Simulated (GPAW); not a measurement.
# 1T-CdClBr monolayer: dipole along the normal against field, fitted and tested on a withheld row

System: 1T-CdClBr monolayer, 1 Br, 1 Cd and 1 Cl in the cell. Cell as run: a = 3.981, b = 3.981, c = 17.001 Å, angles 90.0, 90.0, 120.0°, 3 atoms. From the study “1T-CdClBr monolayer in an electric field”.

Method: GPAW, PAW setups; layer in a repeated cell with vacuum, relaxation of atoms and in-plane cell; induced dipole against applied field (GPAW 26.7.0). Settings shared by all rows: cutoff 400 eV. The levels nearest the Fermi level on the mesh lie 3.30 eV apart, so the slab is gapped there: the smearing puts the Fermi level inside the gap, and from either face the ionisation energy is the work function plus 2.0 eV. Both are Kohn-Sham levels on the mesh, and semilocal gaps are too small, so the affinity tends to come out too large and the ionisation energy too small. The relaxation of atoms and cell ran in a fully periodic cell without the dipole layer, so the atoms of this polar layer felt a small spurious field. The layer's cell and atoms come from the relaxation; spin-orbit coupling and temperature are left out.

Results; the value marked ? is withheld:

```
field (V/Å)  dipole along the normal (e·Å)
       -0.2                        -0.0783
       -0.1                        -0.0460
      -0.05                        -0.0298
          0                        -0.0137
       0.05                         0.0025
        0.1                         0.0187
        0.2                              ?
        0.3                         0.0834
```

Choose a law, fit it, and give the withheld dipole along the normal (field = 0.2 V/Å).

**Law.** In a weak field the induced dipole is proportional to the field, so the points should lie on a straight line whose intercept is the permanent dipole. In symbols, p = c0 + c1 F, with dipole along the normal in e·Å.

**Fit.** Least squares on 7 rows: the means are 0.0142857 for F and -0.00902857 for the value; the sums about the means are Sxx = 0.153571 and Sxy = 0.0496679. So c1 = Sxy/Sxx = 0.323419 and c0 = -0.00902857 − c1 × 0.0142857 = -0.013649.

```
field (V/Å)  computed       fit  computed − fit
       -0.2   -0.0783  -0.07833         0.00003
       -0.1   -0.0460  -0.04599        -0.00001
      -0.05   -0.0298  -0.02982         0.00002
          0   -0.0137  -0.01365        -0.00005
       0.05    0.0025   0.00252        -0.00002
        0.1    0.0187   0.01869         0.00001
        0.3    0.0834   0.08338         0.00002
```

The slope, 0.323 e Å²/V, is the response of the cell; times 14.40 eV Å it is a polarisability volume α of 4.66 Å³. Over the cell's area of 13.72 Å², 4πα/A = 4.26 Å, which in a slab model is d (1 − 1/ε).

**Prediction.** At field = 0.2 V/Å the law predicts 0.05103 e·Å. The computed value is 0.0510 e·Å, within one unit of its last digit of the prediction. The row lies between fitted rows, so this is an interpolation. The miss is of the size of the rounding of the printed values.

Wall times in the study that this comes from, which may hold more runs than are used here (GPAW, whole script, PBE, CdBrCl, 3 atoms, k-mesh 9×9, cutoff 400 eV): 8 runs, 30 to 83 s each, on 1 thread of Arm Neoverse N1, shared host.

[Logs are printed without paths, hosts, clocks, repeated set-up lines and the standing remarks that a program may print on its own settings, such as how far it seeks lower states.]

[Hosts, paths, dates, database ids (printed as entryN), source tags and the programs' standing remarks are cut or masked in the printed files.]
